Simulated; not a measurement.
# LiF (001) on SrIrO3(001): work function and capacitance, part 2 of 5

How does LiF (001) on SrIrO3(001) act as a gate dielectric or work-function layer?

Plane-wave DFT, PBE-D3(BJ), built-in PAW.

So far, work function, upper face (eV): step 2 (the bare metal) 5.96.

### Step 3. Film on the metal, relaxed, 19 atoms, units 1

System of this step: 1 unit of LiF (001) on SrIrO3(001). The cell holds 19 atoms: 3 Sr, 9 O, 3 Ir, 2 Li and 2 F. Its edges and angles: a = 4.030 Å, b = 4.030 Å, c = 29.797 Å, α = 90.0°, β = 90.0°, γ = 90.0°. Regions: metal, 15 atoms (3 Sr, 9 O and 3 Ir); film, 4 atoms (2 Li and 2 F). Vacuum lies along c.

The structure is relaxed first, because levels and dipoles at a surface follow the positions of the outer atoms.

File input.yaml:

```yaml
crystal:
  lattice:
    - [4.0300000026, 0.0, 0.0]
    - [0.0, 4.0300000026, 0.0]
    - [0.0, 0.0, 29.7968623616]
  atoms:
    - { symbol: Sr, position: [0.0, 0.0, 0.3020452251] }
    - { symbol: O, position: [0.5, 0.5, 0.3020452251] }
    - { symbol: Ir, position: [0.5, 0.5, 0.3672726457] }
    - { symbol: O, position: [0.0, 0.5, 0.3672726457] }
    - { symbol: O, position: [0.5, 0.0, 0.3672726457] }
    - { symbol: Sr, position: [0.0, 0.0, 0.4325000662] }
    - { symbol: O, position: [0.5, 0.5, 0.4325000662] }
    - { symbol: Ir, position: [0.5, 0.5, 0.4977274868] }
    - { symbol: O, position: [0.0, 0.5, 0.4977274868] }
    - { symbol: O, position: [0.5, 0.0, 0.4977274868] }
    - { symbol: Sr, position: [0.0, 0.0, 0.5629549073] }
    - { symbol: O, position: [0.5, 0.5, 0.5629549073] }
    - { symbol: Ir, position: [0.5, 0.5, 0.6281823279] }
    - { symbol: O, position: [0.0, 0.5, 0.6281823279] }
    - { symbol: O, position: [0.5, 0.0, 0.6281823279] }
    - { symbol: Li, position: [0.5, 0.0, 0.6979547749] }
    - { symbol: Li, position: [0.0, 0.5, 0.6979547749] }
    - { symbol: F, position: [0.5, 0.5, 0.6979547749] }
    - { symbol: F, position: [0.0, 0.0, 0.6979547749] }
kpoints:
  mp_grid: { grid: [8, 8, 1] }
hamiltonian:
  xc: pbe
  dispersion: d3bj
scf:
  occupations: { method: fermi_dirac, width: 0.1 }
  convergence: { dr2_threshold: 1.0e-09 }
efield:
  axis: 3
  dipole_correction: true
  ramp_position: 0.97
  ramp_width: 0.06
relax:
  f_tol: 0.01
  max_steps: 90
  constraints: [{ sites: [0, 1, 2, 3, 4] }]
output:
  write_potential: true
  write_density: true
  volumetric_format: npy
```

Run with:

```sh
> dft run input.yaml --threads 4 --pin off --max-ram 12288MiB --backend cpu --events-out ev --progress --plain --runs-dir out
```

Numbers of over 12 decimals in the logs are rounded to 6 here.

What it wrote:

```text
[...]
Crystal: 19 atoms, lattice volume = 483.928 Å³
Basis set: ecut = 420 eV, 9499 PW (Γ), exchange–correlation on 54×54×400 points (8 copies of the dense FFT grid, shifted against one another)
Bands: 97, of which v1, the nominal top of the filled ones, is band 78 counted from 1 (77 counted from 0)
Symmetry: 8 space group operations
[...]
k-points: 15 of 64
[...]
SCF iter   1: F=—  HF=-53579.400223 eV  |F-HF|=—  |Δ(HF+E_count)|=         —  Δρ=1.82e-2  dr2=2.41e1  ethr=1.77e-3  p=-0.031 e·Å  D=-1.16e-2 V/Å  ΔV_dip=0.35 eV  dr2_dipole=1.05e1  V_vac-E_F(+/−)=2.30/1.96 eV  ⟨swp⟩=8.6  Hψ=7157  notcnv=0  defer=70
[...]
SCF iter  16: F=-53579.171145 eV  HF=-53579.171145 eV  |F-HF|=9.46e-11  |Δ(HF+E_count)|=  2.04e-10  Δρ=1.55e-7  dr2=1.53e-10  ethr=1.00e-12  p=-0.096 e·Å  D=-3.60e-2 V/Å  ΔV_dip=1.07 eV  dr2_dipole=6.09e-12  V_vac-E_F(+/−)=2.63/1.56 eV  ⟨swp⟩=8.0  Hψ=8161  notcnv=0
SCF 1 converged in 16 iterations: F = -53579.171145 eV  dr2 = 1.53e-10
[...]
relax step   1: F+E_penalty+E_count = -53579.17114504 eV  Δ(F+E_penalty+E_count) = +0.000e0 eV  max|allowed force component| = 1.250e0 eV/Å  Δτ_max = 0.0000 Å  (16 SCF iters, accepted)
[...]
SCF iter  14: F=-53579.422999 eV  HF=-53579.422999 eV  |F-HF|=1.46e-10  |Δ(HF+E_count)|=   3.43e-9  Δρ=3.97e-7  dr2=8.50e-10  ethr=1.00e-12  p=-0.216 e·Å  D=-8.08e-2 V/Å  ΔV_dip=2.41 eV  dr2_dipole=3.61e-13  V_vac-E_F(+/−)=3.97/1.57 eV  ⟨swp⟩=7.4  Hψ=9617  notcnv=0
SCF 2 converged in 14 iterations: F = -53579.422999 eV  dr2 = 8.50e-10
[...]
relax step   2: F+E_penalty+E_count = -53579.42299862 eV  Δ(F+E_penalty+E_count) = -2.519e-1 eV  max|allowed force component| = 3.975e-1 eV/Å  Δτ_max = 0.1948 Å  (14 SCF iters, accepted)
[...]
SCF iter  15: F=-53579.475764 eV  HF=-53579.475764 eV  |F-HF|=5.82e-10  |Δ(HF+E_count)|=  7.49e-10  Δρ=2.82e-7  dr2=3.78e-10  ethr=1.00e-12  p=-0.255 e·Å  D=-9.54e-2 V/Å  ΔV_dip=2.84 eV  dr2_dipole=2.61e-11  V_vac-E_F(+/−)=4.41/1.57 eV  ⟨swp⟩=8.0  Hψ=8603  notcnv=0
SCF 3 converged in 15 iterations: F = -53579.475764 eV  dr2 = 3.78e-10
relax step   3: F+E_penalty+E_count = -53579.47576372 eV  Δ(F+E_penalty+E_count) = -5.277e-2 eV  max|allowed force component| = 1.551e-1 eV/Å  Δτ_max = 0.1773 Å  (15 SCF iters, accepted)
[...]
relax step   4: F+E_penalty+E_count = -53579.49033494 eV  Δ(F+E_penalty+E_count) = -1.457e-2 eV  max|allowed force component| = 1.269e-1 eV/Å  Δτ_max = 0.1204 Å  (15 SCF iters, accepted)
[...]
relax step   5: F+E_penalty+E_count = -53579.49581098 eV  Δ(F+E_penalty+E_count) = -5.476e-3 eV  max|allowed force component| = 1.015e-1 eV/Å  Δτ_max = 0.0609 Å  (13 SCF iters, accepted)
[...]
relax step   6: F+E_penalty+E_count = -53579.49867800 eV  Δ(F+E_penalty+E_count) = -2.867e-3 eV  max|allowed force component| = 1.159e-1 eV/Å  Δτ_max = 0.0229 Å  (13 SCF iters, accepted)
[...]
relax step   7: F+E_penalty+E_count = -53579.49965533 eV  Δ(F+E_penalty+E_count) = -9.773e-4 eV  max|allowed force component| = 4.044e-2 eV/Å  Δτ_max = 0.0152 Å  (11 SCF iters, accepted)
[...]
relax step   8: F+E_penalty+E_count = -53579.50014721 eV  Δ(F+E_penalty+E_count) = -4.919e-4 eV  max|allowed force component| = 2.081e-2 eV/Å  Δτ_max = 0.0286 Å  (13 SCF iters, accepted)
[...]
relax step   9: F+E_penalty+E_count = -53579.50027832 eV  Δ(F+E_penalty+E_count) = -1.311e-4 eV  max|allowed force component| = 2.137e-2 eV/Å  Δτ_max = 0.0094 Å  (12 SCF iters, accepted)
SCF iter   1: F=—  HF=-53579.499303 eV  |F-HF|=—  |Δ(HF+E_count)|=         —  Δρ=3.00e-4  dr2=1.98e-3  ethr=1.62e-6  p=-0.266 e·Å  D=-9.93e-2 V/Å  ΔV_dip=2.96 eV  dr2_dipole=1.97e-4  V_vac-E_F(+/−)=4.54/1.58 eV  ⟨swp⟩=2.3  Hψ=2347  notcnv=0  defer=119
[...]
SCF iter   9: F=-53579.500328 eV  HF=-53579.500328 eV  |F-HF|=8.73e-11  |Δ(HF+E_count)|=   4.88e-9  Δρ=3.51e-7  dr2=8.57e-10  ethr=1.00e-12  p=-0.267 e·Å  D=-9.98e-2 V/Å  ΔV_dip=2.97 eV  dr2_dipole=2.92e-11  V_vac-E_F(+/−)=4.55/1.58 eV  ⟨swp⟩=9.0  Hψ=9598  notcnv=0
SCF 10 converged in 9 iterations: F = -53579.500328 eV  dr2 = 8.57e-10
relax step  10: F+E_penalty+E_count = -53579.50032816 eV  Δ(F+E_penalty+E_count) = -4.984e-5 eV  max|allowed force component| = 3.374e-3 eV/Å  Δτ_max = 0.0036 Å  (9 SCF iters, accepted)
NSCF: frozen V_eff on 15 k-points
[...]
SCF converged after 9 iterations
Free energy (F): -53579.500328 eV
[...]
Internal energy: -53579.086066 eV  (E = F + TS)
E sigma→0 (E₀):  -53579.293197 eV
Entropy (-TS):   -0.414262 eV (-21.803 meV/atom)
Fermi energy:    3.756127 eV
Dipole field:    D = -0.099828 V/Å  (p = -0.266974 e·Å, saw-weighted, corrected)
Work function:   Φ+ = 4.5541 eV   Φ− = 1.5794 eV
[...]
--- Forces (eV/Å), atoms counted from 1 ---
  atom   1  Sr     0.00000000     0.00000000     1.75062828
  atom   2  O      0.00000000     0.00000000    -1.69990649
  atom   3  Ir     0.00000000     0.00000000     0.42658888
  atom   4  O     -0.00000000     0.00000000    -0.23958555
  atom   5  O      0.00000000     0.00000000    -0.23958555
  atom   6  Sr    -0.00000000     0.00000000    -0.00097250
  atom   7  O     -0.00000000     0.00000000     0.00072071
  atom   8  Ir     0.00000000     0.00000000     0.00290487
  atom   9  O     -0.00000000     0.00000000    -0.00004170
  atom  10  O      0.00000000     0.00000000    -0.00004170
  atom  11  Sr    -0.00000000     0.00000000    -0.00013472
  atom  12  O     -0.00000000     0.00000000    -0.00118732
  atom  13  Ir    -0.00000000     0.00000000    -0.00180039
  atom  14  O     -0.00000000     0.00000000    -0.00007373
  atom  15  O      0.00000000     0.00000000    -0.00007373
  atom  16  Li    -0.00000000     0.00000000     0.00074656
  atom  17  Li     0.00000000     0.00000000     0.00074656
  atom  18  F     -0.00000000     0.00000000     0.00337373
  atom  19  F      0.00000000     0.00000000    -0.00215829
  max |Σ_I F_I| component: 1.48e-4 eV/Å
--- Band table (eV; the first three rows and the last of 15) ---
  k-point 0: bands = [... 74 lower, 1.6868, 2.7414, 2.7414, 3.3462, 3.3920, 3.4262, 3.5536, 3.5536, ... 15 higher]
  k-point 1: bands = [... 74 lower, 1.9248, 2.6802, 2.7303, 3.4756, 3.5429, 3.7225, 3.8936, 3.9406, ... 15 higher]
  k-point 2: bands = [... 74 lower, 2.7329, 2.7901, 2.9209, 3.5204, 3.5374, 3.8334, 4.2360, 4.3287, ... 15 higher]
  k-point 14: bands = [... 74 lower, 4.0196, 4.1486, 4.2179, 4.2179, 4.3053, 5.3325, 6.9422, 6.9422, ... 15 higher]
--- Relaxed structure (10 steps of the walk, 10 accepted, 0 SCFs on fresh bases) ---
  F+E_penalty+E_count = -53579.50032816 eV   max|allowed force component| = 3.374e-3 eV/Å
  atoms:
    - { symbol: Sr, position: [0.0, 0.0, 0.3020452251] }
    - { symbol: O, position: [0.5, 0.5, 0.3020452251] }
    - { symbol: Ir, position: [0.5, 0.5, 0.367273] }
    - { symbol: O, position: [0.0, 0.5, 0.367273] }
    - { symbol: O, position: [0.5, 0.0, 0.367273] }
    - { symbol: Sr, position: [0, 0.0, 0.435565] }
    - { symbol: O, position: [0.5, 0.5, 0.434757] }
    - { symbol: Ir, position: [0.5, 0.5, 0.499729] }
    - { symbol: O, position: [0, 0.5, 0.501692] }
    - { symbol: O, position: [0.5, 0.0, 0.501692] }
    - { symbol: Sr, position: [0, 0.0, 0.570039] }
    - { symbol: O, position: [0.5, 0.5, 0.566132] }
    - { symbol: Ir, position: [0.5, 0.5, 0.630778] }
    - { symbol: O, position: [0, 0.5, 0.634786] }
    - { symbol: O, position: [0.5, 0.0, 0.634786] }
    - { symbol: Li, position: [0.5, 0.0, 0.704111] }
    - { symbol: Li, position: [0, 0.5, 0.704111] }
    - { symbol: F, position: [0.5, 0.5, 0.701847] }
    - { symbol: F, position: [0, 0.0, 0.717099] }
```

It took 4.5 min on 4 threads of Arm Neoverse V1, shared host; peak memory 1.5 GiB; 18 min of CPU time.

Step by step:

| step | energy less that of the first step (eV) | largest force component (eV/Å) |
| --- | --- | --- |
| 1 | 0.0000 | 1.2502 |
| 2 | -0.2519 | 0.3975 |
| 3 | -0.3046 | 0.1551 |
| 4 | -0.3192 | 0.1269 |
| 5 | -0.3247 | 0.1015 |
| 6 | -0.3275 | 0.1159 |
| 7 | -0.3285 | 0.0404 |
| 8 | -0.3290 | 0.0208 |
| 9 | -0.3291 | 0.0214 |
| 10 | -0.3292 | 0.0034 |

Forces are held to the 8 operations that the run works with; a distortion that breaks them can't arise in this run.

The atoms that moved most (Å):

| atom | dx | dy | dz | length |
| --- | --- | --- | --- | --- |
| F19 | 0.000 | 0.000 | 0.570 | 0.570 |
| Sr11 | 0.000 | 0.000 | 0.211 | 0.211 |
| O15 | 0.000 | 0.000 | 0.197 | 0.197 |
| O14 | 0.000 | 0.000 | 0.197 | 0.197 |
| Li17 | 0.000 | 0.000 | 0.183 | 0.183 |
| Li16 | 0.000 | 0.000 | 0.183 | 0.183 |
| O9 | 0.000 | 0.000 | 0.118 | 0.118 |
| O10 | 0.000 | 0.000 | 0.118 | 0.118 |

This step gave:

- energy at zero smearing: -53579.2932 eV
- work function, upper face: 4.554 eV
- work function, lower face: 1.579 eV
- dipole along the normal: -0.2670 e·Å
- step between the vacuum levels: 2.975 eV

Running mean over 3.887 and then 2.015 Å of the planar mean; the ramp of the sawtooth is left out. Table of electron's electrostatic potential energy less the Fermi level by z:

| z (Å) | electron's electrostatic potential energy less the Fermi level (eV) |
| --- | --- |
| 3.5 | 1.57 |
| 4.0 | 1.55 |
| 4.5 | 1.53 |
| 5.0 | 1.48 |
| 5.5 | 1.37 |
| 6.0 | 0.996 |
| 6.5 | 0.116 |
| 7.0 | -1.07 |
| 7.5 | -2.33 |
| 8.0 | -3.63 |
| 8.5 | -4.90 |
| 9.0 | -6.11 |
| 9.5 | -7.19 |
| 10.0 | -7.92 |
| 10.5 | -8.15 |
| 11.0 | -8.16 |
| 11.5 | -8.14 |
| 12.0 | -8.13 |
| 12.5 | -8.13 |
| 13.0 | -8.13 |
| 13.5 | -8.11 |
| 14.0 | -8.08 |
| 14.5 | -8.04 |
| 15.0 | -8.02 |
| 15.5 | -8.03 |
| 16.0 | -8.08 |
| 16.5 | -8.12 |
| 17.0 | -8.08 |
| 17.5 | -7.93 |
| 18.0 | -7.55 |
| 18.5 | -6.94 |
| 19.0 | -6.29 |
| 19.5 | -5.54 |
| 20.0 | -4.54 |
| 20.5 | -3.24 |
| 21.0 | -1.79 |
| 21.5 | -0.432 |
| 22.0 | 0.674 |
| 22.5 | 1.62 |
| 23.0 | 2.57 |
| 23.5 | 3.48 |
| 24.0 | 4.16 |
| 24.5 | 4.47 |
| 25.0 | 4.54 |
| 25.5 | 4.55 |
| 26.0 | 4.55 |
| 26.5 | 4.55 |

The relaxation took 10 steps and lowered the energy by 0.33 eV; the largest force on the free atoms ends at 0.0034 eV/Å.

The work function is now 4.55 eV, -1.40 eV from the bare metal.

### Step 4. Atoms held, 19 atoms, units 1, field 0.1 V/Å

A sawtooth potential applies the field, turning back in the middle of the vacuum. With the dipole correction the typed value is the field outside the slab. The induced dipole is small, so the SCF threshold is tight.

File input.yaml:

```yaml
crystal:
  lattice:
    - [4.0300000026, 0.0, 0.0]
    - [0.0, 4.0300000026, 0.0]
    - [0.0, 0.0, 29.7968623616]
  atoms:
    - { symbol: Sr, position: [0.0, 0.0, 0.3020452251] }
    - { symbol: O, position: [0.5, 0.5, 0.3020452251] }
    - { symbol: Ir, position: [0.5, 0.5, 0.3672726457] }
    - { symbol: O, position: [0.0, 0.5, 0.3672726457] }
    - { symbol: O, position: [0.5, 0.0, 0.3672726457] }
    - { symbol: Sr, position: [0.0, 0.0, 0.4355646196] }
    - { symbol: O, position: [0.5, 0.5, 0.4347566999] }
    - { symbol: Ir, position: [0.5, 0.5, 0.4997288388] }
    - { symbol: O, position: [0.0, 0.5, 0.5016919964] }
    - { symbol: O, position: [0.5, 0.0, 0.5016919964] }
    - { symbol: Sr, position: [0.0, 0.0, 0.5700386355] }
    - { symbol: O, position: [0.5, 0.5, 0.5661321588] }
    - { symbol: Ir, position: [0.5, 0.5, 0.6307781817] }
    - { symbol: O, position: [0.0, 0.5, 0.6347863811] }
    - { symbol: O, position: [0.5, 0.0, 0.6347863811] }
    - { symbol: Li, position: [0.5, 0.0, 0.7041105468] }
    - { symbol: Li, position: [0.0, 0.5, 0.7041105468] }
    - { symbol: F, position: [0.5, 0.5, 0.7018473596] }
    - { symbol: F, position: [0.0, 0.0, 0.7170990318] }
kpoints:
  mp_grid: { grid: [8, 8, 1] }
hamiltonian:
  xc: pbe
  dispersion: d3bj
scf:
  occupations: { method: fermi_dirac, width: 0.1 }
  convergence: { dr2_threshold: 1.0e-10 }
efield:
  axis: 3
  dipole_correction: true
  ramp_position: 0.97
  ramp_width: 0.06
  amplitude: 0.1
output:
  write_potential: true
  write_density: true
  volumetric_format: npy
```

What it wrote:

```text
[...]
Crystal: 19 atoms, lattice volume = 483.928 Å³
Basis set: ecut = 420 eV, 9499 PW (Γ)
Bands: 97, of which v1, the nominal top of the filled ones, is band 78 counted from 1 (77 counted from 0)
Symmetry: 8 space group operations
[...]
k-points: 15 of 64
[...]
SCF iter   1: F=—  HF=-53594.815004 eV  |F-HF|=—  |Δ(HF+E_count)|=         —  Δρ=1.10e-1  dr2=6.30e1  ethr=3.10e-3  p=0.138 e·Å  D=5.17e-2 V/Å  ΔV_dip=-1.54 eV  dr2_dipole=2.38e0  V_vac-E_F(+/−)=7.84/6.64 eV  ⟨swp⟩=9.3  Hψ=7325  notcnv=0  defer=68
[...]
SCF iter  25: F=-53579.480032 eV  HF=-53579.480032 eV  |F-HF|=1.46e-11  |Δ(HF+E_count)|=  2.18e-11  Δρ=9.39e-8  dr2=8.53e-11  ethr=1.00e-12  p=-0.121 e·Å  D=-4.53e-2 V/Å  ΔV_dip=1.35 eV  dr2_dipole=1.25e-11  V_vac-E_F(+/−)=5.29/1.19 eV  ⟨swp⟩=19.5  Hψ=6732  notcnv=0
WARN: efield: at this solve's end the planar-averaged density reaches 1.83e-5 e/Å³ inside the ramp window [0.9364, 0.0636] (bound 1e-5 e/Å³); the window's nearer edge stands 6.54 Å from this solve's nearest atom along the axis. Its free energy, forces, stress, dipole, levels and responses can be off, and this figure does not tell by how much. A short vacuum, a low `basis.ecutwfc` or `basis.ecutrho_ratio` and negative occupations (`scf.occupations.method`) can put density there. See the manual's quickstart, § The vacuum guard
SCF 1 converged in 25 iterations: F = -53579.480032 eV  dr2 = 8.53e-11
[...]
SCF converged after 25 iterations
Free energy (F): -53579.480032 eV
[...]
Internal energy: -53579.062868 eV  (E = F + TS)
E sigma→0 (E₀):  -53579.271450 eV
Entropy (-TS):   -0.417164 eV (-21.956 meV/atom)
Fermi energy:    3.656593 eV
Dipole field:    D = -0.045305 V/Å  (p = -0.121161 e·Å, saw-weighted, corrected)
Work function:   not extracted (applied field tilts the vacuum); planar V_es + V_field profile in the machine report
[...]
Vacuum region:   at the solve's end the planar-averaged density reaches 1.83e-5 e/Å³ inside the ramp window [0.9364, 0.0636] (bound 1e-5 e/Å³)
[...]
--- Band table (eV; the first three rows and the last of 15) ---
  k-point 0: bands = [... 74 lower, 1.5909, 2.6453, 2.6453, 3.2459, 3.2912, 3.3248, 3.4552, 3.4552, ... 15 higher]
  k-point 1: bands = [... 74 lower, 1.8281, 2.5840, 2.6341, 3.3767, 3.4445, 3.6164, 3.7918, 3.8400, ... 15 higher]
  k-point 2: bands = [... 74 lower, 2.6359, 2.6925, 2.8241, 3.4219, 3.4387, 3.7329, 4.1302, 4.2279, ... 15 higher]
  k-point 14: bands = [... 74 lower, 3.9202, 4.0495, 4.1192, 4.1192, 4.2071, 5.2410, 6.8479, 6.8479, ... 15 higher]
```

The job ended after 67 s (4 threads; peak memory 1.7 GiB).

The column dr2 measures how far the density is from self-consistency, as an energy; F and HF (Harris–Foulkes) agree once it is small.

This step gave:

* energy at zero smearing: -53579.2715 eV
* dipole along the normal: -0.1212 e·Å

The dipole is -0.121 e·Å.

### Step 5. Atoms held, 19 atoms, units 1, field -0.1 V/Å

Changes to input.yaml since step 4:

```diff
@@ -38,3 +38,3 @@
   ramp_width: 0.06
-  amplitude: 0.1
+  amplitude: -0.1
 output:
```

What it wrote:

```text
[...]
Crystal: 19 atoms, lattice volume = 483.928 Å³
Basis set: ecut = 420 eV, 9499 PW (Γ)
Bands: 97, of which v1, the nominal top of the filled ones, is band 78 counted from 1 (77 counted from 0)
Symmetry: 8 space group operations
[...]
k-points: 15 of 64
[...]
SCF iter   1: F=—  HF=-53594.824219 eV  |F-HF|=—  |Δ(HF+E_count)|=         —  Δρ=1.10e-1  dr2=6.27e1  ethr=3.10e-3  p=-0.138 e·Å  D=-5.18e-2 V/Å  ΔV_dip=1.54 eV  dr2_dipole=2.07e0  V_vac-E_F(+/−)=6.64/7.84 eV  ⟨swp⟩=9.2  Hψ=7263  notcnv=0  defer=64
[...]
SCF iter  23: F=-53579.533019 eV  HF=-53579.533019 eV  |F-HF|=1.75e-10  |Δ(HF+E_count)|=    0.00e0  Δρ=6.59e-8  dr2=3.54e-11  ethr=1.00e-12  p=-0.403 e·Å  D=-1.51e-1 V/Å  ΔV_dip=4.49 eV  dr2_dipole=7.76e-13  V_vac-E_F(+/−)=3.76/2.01 eV  ⟨swp⟩=21.1  Hψ=7584  notcnv=0
SCF 1 converged in 23 iterations: F = -53579.533019 eV  dr2 = 3.54e-11
[...]
SCF converged after 23 iterations
Free energy (F): -53579.533019 eV
[...]
Internal energy: -53579.121076 eV  (E = F + TS)
E sigma→0 (E₀):  -53579.327048 eV
Entropy (-TS):   -0.411944 eV (-21.681 meV/atom)
Fermi energy:    3.833100 eV
Dipole field:    D = -0.150829 V/Å  (p = -0.403371 e·Å, saw-weighted, corrected)
Work function:   not extracted (applied field tilts the vacuum); planar V_es + V_field profile in the machine report
[...]
--- Band table (eV; the first three rows and the last of 15) ---
  k-point 0: bands = [... 74 lower, 1.7618, 2.8164, 2.8164, 3.4229, 3.4688, 3.5042, 3.6299, 3.6299, ... 15 higher]
  k-point 1: bands = [... 74 lower, 1.9990, 2.7553, 2.8054, 3.5524, 3.6193, 3.8048, 3.9711, 4.0179, ... 15 higher]
  k-point 2: bands = [... 74 lower, 2.8084, 2.8651, 2.9960, 3.5967, 3.6140, 3.9113, 4.3173, 4.4058, ... 15 higher]
  k-point 14: bands = [... 74 lower, 4.0965, 4.2255, 4.2943, 4.2943, 4.3811, 5.4009, 7.0311, 7.0311, ... 15 higher]
```

It took 65 s on 4 threads; peak memory 1.7 GiB.

Numbers from this step:

- energy at zero smearing: -53579.3270 eV
- dipole along the normal: -0.4034 e·Å

The dipole is -0.403 e·Å.

(Continued in part 3 of 5.)

[Logs are printed without paths, hosts, clocks, repeated set-up lines and the standing remarks that a program may print on its own settings, such as how far it seeks lower states.]

[Hosts, paths, dates, database ids (printed as entryN), source tags and the programs' standing remarks are cut or masked in the printed files.]

[Maps of the electrostatic potential energy from the program leave out the sawtooth potential of an applied field or a dipole correction, so their vacuum need not be flat; planar profiles and work functions include it.]
